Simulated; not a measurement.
Computed results, one entry a study.

Random wurtzite alloy of AlN and GaN (72 atoms) in motion. The cell holds 72 atoms: 22 Ga, 36 N and 14 Al. Cell: a = 9.477 Å, b = 9.477 Å, c = 10.212 Å, α = 90.0°, β = 90.0°, γ = 120.0°. It derives from AlN (wurtzite) and GaN, repeated 3×3×2. wurtzite AlN, 3 x 3 x 2 conventional cells, 22 of 36 Al sites given to Ga at random (x = 0.611), lattice by Vegard's rule (a = 3.159 A, c = 5.106 A); not relaxed, displaced by a Gaussian of 0.02 A. The calculation used Kohn-Sham DFT, revPBE, PAW (set soft_2), plane waves, with cutoff 420 eV, 1×1×1 k-mesh, Fermi-Dirac occupations, smearing width 0.025 eV in one of its runs. The mean temperature, second half is 302.3 K, the temperature swing, second half is 24.32 K and the slope of the conserved energy against time, by least squares is 0.05 meV/atom/ps. The free energy per atom is -1455.2801 eV/atom, the density is 5.05 g/cm³ and the pressure is 8.803 GPa. The r.m.s. force component is 0.7627 eV/Å. The spacing of highest filled and lowest empty level is 2.593 eV and the wall time of the 2 DFT runs is 20 min. It took 2 runs, 20 min in all on 4 threads of Arm Neoverse V2, shared host (the runs of this entry). Over the second half of 378 fs the temperature averages 302 K with swings of 24 K r.m.s. The conserved energy stays within 0.058 meV/atom, peak to peak. The run spans 0.38 ps, too short for its means to be equilibrium values. One k-point samples the zone, so gaps and level spacings can miss the band edges. The pressure of 8.8 GPa is that of one thermal frame at a volume set beforehand, without the kinetic term. The host structure and its lattice constant were typed by rule, without a check against the phase diagram.

[Hosts, paths, dates, database ids (printed as entryN), source tags and the programs' standing remarks are cut or masked in the printed files.]
